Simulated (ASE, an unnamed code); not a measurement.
# How settings change the result for twisted 2H-MoTe2/1T-TiSe2 bilayer, 21.79° (42 atoms), part 2 of 2

One fixed geometry of twisted 2H-MoTe2/1T-TiSe2 bilayer, 21.79° (42 atoms) is solved on a ladder of settings. A setting counts as converged where the r.m.s. difference of forces stays under 1 % of the r.m.s. force.

unnamed code; Kohn-Sham DFT, PBE+D3(BJ), PAW (set soft_2), plane waves.

The cell: 7 Mo, 14 Te, 7 Ti and 14 Se. The main run has no spin polarisation. The levels lack spin–orbit coupling.

So far. Step 4 (Accuracy high): Forces differ from the reference by 0.002 meV/Å r.m.s., 0.0014 % of their size. Step 5 (Cutoff 250 eV): Forces differ from the reference by 38 meV/Å r.m.s., 32 % of their size, far over a tolerance of 1 %; the energy by +678 meV/atom. The setting is coarser than the default on purpose.

## (6) Γ point alone

Γ alone is the cheapest sampling; it is sound only if the cell is large enough.

input.yaml reads:

```yaml
crystal:
  lattice:
    - [9.3395, 0.0, 0.0]
    - [-4.66975, 8.08824, 0.0]
    - [0.0, 0.0, 26.04]
  atoms:
    [... the 42 atom lines of step 2 ...]
kpoints:
  mp_grid: { grid: [1, 1, 1] }
hamiltonian:
  xc: pbe
  dispersion: d3bj
scf:
  occupations: { method: gaussian, width: 0.025 }
output:
  forces: true
  populations: true
  dos:
    method: { smearing: { sigma: 0.1 } }
    de: 0.1
    projected:
      site_lists:
        Mo: [Mo]
        Se: [Se]
        Te: [Te]
        Ti: [Ti]
        layer_1: [0, 1, 2, 3, 4, 5, 6, 7, 8, 9, 10, 11, 12, 13, 14, 15, 16, 17, 18, 19, 20]
        layer_2: [21, 22, 23, 24, 25, 26, 27, 28, 29, 30, 31, 32, 33, 34, 35, 36, 37, 38, 39, 40, 41]
  eigenvalues: true
```

Run with:

```bash
dft run input.yaml --threads 4 --pin off --max-ram 8192MiB --backend cpu --events-out ev --progress --plain --runs-dir out
```

Numbers of over 12 decimals in the logs are rounded to 6 here.

The log of the run:

```text
[...]
Crystal: 42 atoms, lattice volume = 1967.065 Å³
Basis set: ecut = 420 eV, 38463 PW (Γ), exchange–correlation on 128×128×360 points (8 copies of the dense FFT grid, shifted against one another)
Bands: 378, of which v1, the nominal top of the filled ones, is band 315 counted from 1 (314 counted from 0)
Symmetry: 1 space group operations
[...]
k-points: 1
[...]
SCF iter   1: F=—  HF=-226522.252484 eV  |F-HF|=—  |Δ(HF+E_count)|=         —  Δρ=6.11e-3  dr2=2.16e0  ethr=1.77e-3  ⟨swp⟩=8.0  Hψ=1528  notcnv=0
[...]
SCF iter  40: F=-226522.143809 eV  HF=-226522.143809 eV  |F-HF|=4.03e-8  |Δ(HF+E_count)|=   1.06e-7  Δρ=1.48e-6  dr2=9.48e-8  ethr=1.59e-11  ⟨swp⟩=10.0  Hψ=1223  notcnv=0
SCF 1 converged in 40 iterations: F = -226522.143809 eV  dr2 = 9.48e-8
[...]
SCF converged after 40 iterations
Free energy (F): -226522.143809 eV
[...]
Internal energy: -226522.097985 eV  (E = F + TS)
E sigma→0 (E₀):  -226522.120897 eV
Entropy (-TS):   -0.045825 eV (-1.091 meV/atom)
Fermi energy:    3.368265 eV
[...]
--- Forces (eV/Å), atoms counted from 1 ---
  atom   1  Mo    -0.14184668    -0.04855119     0.16202654
  atom   2  Te    -0.09079256     0.02219189    -0.10226211
  atom   3  Te    -0.14389006    -0.11285035    -0.29756523
  atom   4  Mo     0.03385423     0.07957273     0.07294309
  atom   5  Te    -0.07000231     0.14542449     0.05986604
  atom   6  Te     0.08739510     0.03273814    -0.13835863
  atom   7  Mo     0.06176417    -0.05698134     0.22970247
  atom   8  Te    -0.00911599    -0.23554658     0.06858753
  atom   9  Te     0.04856516    -0.12257878    -0.18520932
  atom  10  Mo    -0.18854753     0.16840667    -0.12170440
  atom  11  Te     0.19056656    -0.03053583     0.29951328
  atom  12  Te     0.10039157     0.01683948    -0.18805712
  atom  13  Mo    -0.04814371     0.03431609     0.28225165
  atom  14  Te     0.11738059     0.01004407    -0.11920934
[...]
atom  41  Se     0.04238515     0.31866487     0.10083397
  atom  42  Se     0.15498003     0.04369626     0.04540692
  max |Σ_I F_I| component: 2.06e-5 eV/Å
--- Band table (eV) ---
[...]
--- Löwdin populations: 42 sites ---
  site symbol       q [e]
     0     Mo     14.0415
     1     Te     15.8603
     2     Te     15.8754
[...]
41     Se     16.3102
  spilling = 0.003822 (of n_electrons = 630.000000)
```

It took 49 s on 4 threads of Arm Neoverse V2, shared host; peak memory 2.5 GiB; 3.1 min of CPU time.

Forces differ from the reference by 140 meV/Å r.m.s., 117 % of their size, far over a tolerance of 1 %. The setting is coarser than the default on purpose.

## (7) The ladder side by side

Each row is set against the plane-wave reference (Kohn-Sham DFT, PBE+D3(BJ), PAW (set soft_2), plane waves; r.m.s. force component 0.119 eV/Å). Energies are set beside the reference only for runs with its functional, potentials and electron count. Times are for 4 threads of Arm Neoverse V2, shared host. The reference's time includes grids, which some other runs skip.

```tsv
run	Δ force, r.m.s. (meV/Å)	share of r.m.s. force (%)	Δ energy (meV/atom)	cycles	time	host memory (GiB)
reference	-	-	-	14	2.4 min	5.4
functional revPBE+D3(BJ)	29.7	24.9	-	15	2.4 min	5.5
accuracy high	0.002	0.0014	0	14	2.2 min	5.6
cutoff 250 eV	38.5	32.2	678	14	60 s	5.8
Γ point alone	140	117	0.0349	40	49 s	2.5
```

## (8) The reference in detail

The comparisons rest on this run, so its electronic structure is set out here.

Length of the force by element:

```tsv
element	coordination	atoms	mean length of the force (eV/Å)	spread	least	most
Mo	all	7	0.239	0.0688	0.102	0.323
Se	all	14	0.167	0.0806	0.0498	0.381
Te	all	14	0.202	0.0511	0.121	0.299
Ti	all	7	0.186	0.0713	0.0666	0.294
```

Löwdin charges by element (they lack the spilled electrons, 0.058 e an atom on average):

```tsv
element	coordination	atoms	mean charge (e)	spread	least	most
Mo	all	7	-0.0483	0.0047	-0.0571	-0.0423
Se	all	14	-0.295	0.0127	-0.313	-0.279
Te	all	14	0.136	0.0106	0.121	0.150
Ti	all	7	0.714	0.0047	0.707	0.723
```

By region:

```tsv
region	atoms	mean length of the force (eV/Å)
layer 1	21	0.214
layer 2	21	0.173
```

States in the cell by windows of 1 eV, zero at the Fermi level; the larger projections on atomic orbitals stand beside the total:

```tsv
from (eV)	to (eV)	total	layer 1	Se p	Te p	Ti d	Mo d	Te s
-14	-13	3.5	0.0	0.1	0.0	0.0	0.0	0.0
-13	-12	27.8	3.5	0.3	0.2	1.2	0.0	2.2
-12	-11	8.2	8.0	0.0	0.5	0.0	0.3	6.5
-11	-10	16.5	16.4	0.0	0.5	0.0	1.7	13.8
-10	-6	0.0	0.0	0.0	0.0	0.0	0.0	0.0
-6	-5	3.5	2.0	1.1	1.5	0.2	0.3	0.0
-5	-4	32.6	16.7	11.8	11.5	2.1	4.1	0.4
-4	-3	31.8	15.3	12.2	10.0	3.1	3.8	0.8
-3	-2	48.3	20.8	18.3	12.0	8.0	7.9	0.5
-2	-1	40.9	22.7	14.3	12.0	2.6	9.9	0.6
-1	0	24.8	18.9	3.3	8.1	2.0	10.4	0.2
0	1	14.8	0.4	2.9	0.1	11.1	0.2	0.0
1	2	47.8	20.1	4.6	5.6	22.1	13.8	0.2
2	3	30.6	17.1	4.2	7.6	7.4	8.8	0.6
```

The stored curve holds about 238 of the 630 electrons; the rest, give or take the few that broadening carries across the Fermi level, lie in deeper levels below its range.

The levels nearest the highest filled one (over half full), pooled over k-points and spins:

```tsv
level less the highest filled one (eV)	occupation
-0.127	2
-0.124	2
-0.121	2
-0.0057	1.42
-0.0049	1.39
0	1.19
0.338	0
0.343	0
0.353	0
0.367	0
0.379	0
0.386	0
```

Planar average of the electrostatic potential energy along the normal, with the Fermi level as zero, after a running mean with a triangular window 4 Å wide at its base:

```tsv
height (Å)	potential energy (eV)
0.0	5.14
0.7	5.11
1.4	5.09
2.2	5.06
2.9	5.04
3.8	5.00
4.5	4.94
5.2	4.64
5.9	3.64
6.7	2.02
7.4	-0.24
8.1	-2.86
8.8	-5.71
9.5	-7.54
10.4	-6.79
11.1	-4.34
11.9	-1.49
12.6	0.46
13.3	1.13
14.0	0.11
14.8	-2.17
15.5	-4.50
16.3	-5.92
17.1	-5.40
17.8	-3.51
18.5	-0.73
19.2	2.11
20.0	4.09
20.7	5.06
21.4	5.26
22.1	5.27
23.0	5.24
23.7	5.22
24.4	5.19
25.2	5.17
25.9	5.14
```

Valence density in the ca plane at fractional y = 0.048, with atoms of Te and Se within 0.2 Å of it. It is the smooth field of the valence electrons, not physical close to the nuclei.

Values in e/Å³, 13 rows by 16 columns, each cell a mean:
```
 0  0  0  0  0  0  0  0  1  1  0  0  0  0  0  0
 0  0  1  0  0  0  0  0  0  1  4  0  0  0  0  0
 0  1  1  0  0  0  0  0  0  1 16  1  0  0  0  0
 0  0  0  0  0  0  0  0  0  0  1  0  0  0  0  0
 0  0  0  0  0  0  1  3  0  0  0  0  0  0  0  0
 0  0  0  0  0  0  1  5  0  0  0  0  0  0  0  0
 0  1  3  0  0  0  0  0  0  0  0  0  0  0  0  0
 0  1  3  0  0  0  0  0  1  1  0  0  0  0  0  0
 1  1  0  1  1  0  0  0  1  0  0  0  0  0  0  0
10  1  0  4  7  0  0  1  0  0  0  0  0  0  0  0
 5  1  0  2  4  0  0  1  0  0  0  0  0  0  0  0
 0  0  0  0  0  0  0  0  1  1  0  0  0  0  0  0
 0  0  0  0  0  0  0  0  3  3  0  0  0  0  0  0
```
Columns run along c (16.0 Å, from fractional 0.30 to 0.91 of the cell), rows up along a (9.3 Å). Atoms in or near the plane, at fractional coordinates: Te at (0.45, 0.24), Te at (0.31, 0.24), Se at (0.69, 0.81).

Electrostatic potential energy in the ca plane at fractional y = 0.048, with atoms of Te and Se within 0.2 Å of it. With pseudopotentials it is smooth inside the atoms' cores, unlike the true potential.

Ten even steps from '0' (-20 eV) to '9' (8 eV), each cell a mean:
```
99999988888999988788999999986200157899999999
99999876678877887667899999988644566678999999
99999875567644676557899999998877741115899999
99999876676200366667899999999988613532799999
99999988776100267788999999999998614641799999
99999998887411478889999999999998722323899999
99999988888766788889999998778888863247999999
99999987888888888778999984225788888889999999
99999876678888887667899861221588899999999999
99999875577877876557899841431488999999999999
99999876677533577667899861211688899999999999
99999988775100157788999985335788888889999999
99999998873000047889999998877765677788999999
99999999873000047899999999987522467789999999
99999987775100267778999999987400267889999999
99999753346645664335799998877521468899999999
99998426623788733662589986446655688999999999
99997279972688627996379974114777888899999999
99997269972688627996379974114788888889999999
99998426633788733662589986446788887788999999
99999742247888874225799998777766677789999999
99999987788888888778999999987410267889999999
99999998999999999989999999985000037899999999
99999998899999999889999999985000037899999999
```
Columns run along c (16.0 Å, from fractional 0.20 to 0.82 of the cell; values clipped at the 3rd and 97th percentile), rows up along a (9.3 Å). Atoms in or near the plane, at fractional coordinates: Te at (0.45, 0.24), Te at (0.31, 0.24), Se at (0.69, 0.81).

Mean Löwdin charges: Mo -0.05, Se -0.30, Te +0.14, Ti +0.71 e (they miss 0.39 % of the electrons, so they add up to more than the cell's charge). Just under the Fermi level the largest share is Mo d (44 % of the projected weight), just over it Ti d (69 % of the projected weight). The potential slopes across the vacuum by 0.034 eV/Å: the slab bears a dipole, and with periodic images along the normal there is no flat vacuum level to read.

## (9) Local order

These statistics describe the geometry on which the runs were made.

Normalised to the volume that the atoms fill. g(r), total and by pair (bins of 0.2 Å):

```tsv
r (Å)	total	Se-Se	Se-Te	Se-Mo	Se-Ti	Te-Te	Te-Mo
2.50	2.63	0.00	0.00	0.00	23.70	0.00	0.00
2.70	2.33	0.00	0.00	0.00	0.00	0.00	20.93
2.90	0.00	0.00	0.00	0.00	0.00	0.00	0.00
3.10	0.00	0.00	0.00	0.00	0.00	0.00	0.00
3.30	0.00	0.00	0.00	0.00	0.00	0.00	0.00
3.50	4.33	12.45	0.47	0.00	0.00	13.05	0.00
3.70	0.87	5.64	0.41	0.00	0.00	1.41	0.00
3.90	0.16	0.00	0.72	0.00	0.00	0.00	0.00
4.10	0.00	0.00	0.00	0.00	0.00	0.00	0.00
4.30	1.04	0.00	0.59	0.00	8.15	0.00	0.00
4.50	0.93	0.00	0.27	0.00	0.00	0.00	7.80
4.70	0.11	0.00	0.50	0.00	0.00	0.00	0.00
4.90	0.05	0.00	0.00	0.00	0.00	0.00	0.00
5.10	1.12	2.96	0.21	0.14	0.00	6.10	0.00
5.30	0.26	0.00	0.40	0.78	0.00	0.00	0.00
5.50	0.41	0.00	0.38	0.00	2.85	0.00	0.00
5.70	2.15	0.00	0.33	1.25	7.00	0.00	9.64
5.90	0.09	0.00	0.00	0.11	0.00	0.00	0.00
6.10	1.49	4.44	0.30	0.00	0.00	4.15	0.00
6.30	0.72	3.72	0.41	1.14	0.00	0.00	0.00
6.50	0.24	0.00	0.57	0.52	0.00	0.00	0.00
6.70	0.08	0.00	0.00	0.00	0.00	0.00	0.00
6.90	0.28	0.00	0.85	0.46	0.00	0.00	0.00
7.10	1.65	3.12	0.40	0.90	0.00	6.20	0.00
7.30	0.38	0.00	0.83	0.14	0.00	0.00	0.00
7.50	1.44	0.00	0.65	0.27	5.50	0.00	5.40
7.70	0.23	0.00	0.41	0.73	0.00	0.00	0.00
7.90	0.78	2.33	0.26	0.53	0.00	2.47	0.00
```

Bonds by pair of elements; cutoffs follow the first minimum of g(r), held within bounds set by covalent radii, and pairs that aren't listed don't count as bonded:

```tsv
pair A-B	cutoff (Å)	bonds	mean length (Å)	spread (Å)	shortest (Å)	B about A	A about B
Se-Ti	3.28	42	2.56	0.013	2.53	3	6
Te-Mo	3.42	42	2.72	0.011	2.70	3	6
```

How many atoms have how many bonded neighbours:

```tsv
element	mean	3	6
Mo	6	0	7
Se	3	14	0
Te	3	14	0
Ti	6	0	7
```

Bond angles, per cent of each kind in bins of 5°:

```tsv
angle (°)	Te-Mo-Te	Se-Ti-Se	Mo-Te-Mo	Ti-Se-Ti
80–85	60.0	0.0	100.0	0.0
85–90	0.0	40.0	0.0	100.0
90–95	0.0	40.0	0.0	0.0
95–100	0.0	0.0	0.0	0.0
100–105	0.0	0.0	0.0	0.0
105–110	0.0	0.0	0.0	0.0
110–115	0.0	0.0	0.0	0.0
115–120	0.0	0.0	0.0	0.0
120–125	0.0	0.0	0.0	0.0
125–130	0.0	0.0	0.0	0.0
130–135	0.0	0.0	0.0	0.0
135–140	40.0	0.0	0.0	0.0
140–145	0.0	0.0	0.0	0.0
145–150	0.0	0.0	0.0	0.0
150–155	0.0	0.0	0.0	0.0
155–160	0.0	0.0	0.0	0.0
160–165	0.0	0.0	0.0	0.0
165–170	0.0	0.0	0.0	0.0
170–175	0.0	0.0	0.0	0.0
175–180	0.0	20.0	0.0	0.0
```

Bond angles (no mean is given where the spread exceeds 20°):

```tsv
angle	count	mean (°)	spread (°)
Te-Mo-Te	105	-	-
Se-Ti-Se	105	-	-
Mo-Te-Mo	42	80.9	0.4
Ti-Se-Ti	42	87.2	0.4
```

With the cutoffs above, all Mo atoms have 6, all Se atoms have 3, all Te atoms have 3 and all Ti atoms have 6 bonded neighbours.

A closer look about Se33, which bears the longest force: 11 atoms, nearest first, numbered in the order of the input, with positions taken from that point.

```tsv
atom	x	y	z	distance (Å)	bonds	Löwdin charge (e)	Fx	Fy	Fz (eV/Å)
Se33	0.00	0.00	0.00	0.00	3	-0.31	-0.145	0.128	0.328
Ti25	1.33	1.55	1.56	2.57	6	0.72	-0.043	0.010	-0.229
Ti37	0.68	-1.93	1.55	2.57	6	0.71	-0.131	0.140	-0.049
Ti31	-2.03	0.39	1.56	2.59	6	0.72	0.188	0.017	-0.122
Te14	0.65	-0.38	-3.32	3.41	3	0.15	0.128	-0.002	-0.210
Se30	-0.66	-3.44	0.00	3.50	3	-0.31	-0.005	-0.164	-0.108
Se39	2.66	-2.30	0.01	3.52	3	-0.30	0.068	0.008	-0.194
Se27	3.33	1.17	0.00	3.53	3	-0.31	-0.001	-0.165	0.196
Se36	-2.67	2.32	0.00	3.54	3	-0.31	0.004	0.020	0.046
Se24	-3.35	-1.16	0.01	3.54	3	-0.31	-0.001	0.091	-0.130
Se42	0.65	3.49	0.01	3.55	3	-0.31	0.118	-0.054	0.136
```

The column of bonds counts only the pairs Se-Ti within 3.28 Å, Te-Mo within 3.42 Å; other neighbours, such as metal atoms beside each other in a compound, aren't counted, and periodic images can show an atom twice.

## (10) What came out

```yaml
free_energy_per_atom: -5393.3844 eV/atom
r_m_s_force_component: 0.1195 eV/Å
wall_time_of_the_5_dft_runs: 8.8 min
```

**Reading.** Tightening the reference moves its forces by 0.0014 % with the preset high at the same cutoff, within the tolerance. No finished run tests a higher cutoff or a denser k-mesh on its own, so convergence there is open, and in a cell without a clear gap sampling can be the largest error. Of the other numerical variants, cutoff 250 eV (32 %) and Γ point alone (117 %) lie over 1 %. The change to functional revPBE+D3(BJ) moves the forces by 30 meV/Å r.m.s. (25 %).

Levels near the Fermi energy are neither full nor empty under the smearing, so no gap is quoted. With the cutoffs above, all Mo atoms have 6, all Se atoms have 3, all Te atoms have 3 and all Ti atoms have 6 bonded neighbours.

Caveats: The geometry was built by rule, was displaced at random and isn't relaxed at this level: its force components are 0.12 eV/Å r.m.s. The slab bears a dipole and has periodic images along its normal, so a spurious field crosses the vacuum.

[Logs are printed without paths, hosts, clocks, repeated set-up lines and the standing remarks that a program may print on its own settings, such as how far it seeks lower states.]

[Hosts, paths, dates, database ids (printed as entryN), source tags and the programs' standing remarks are cut or masked in the printed files.]
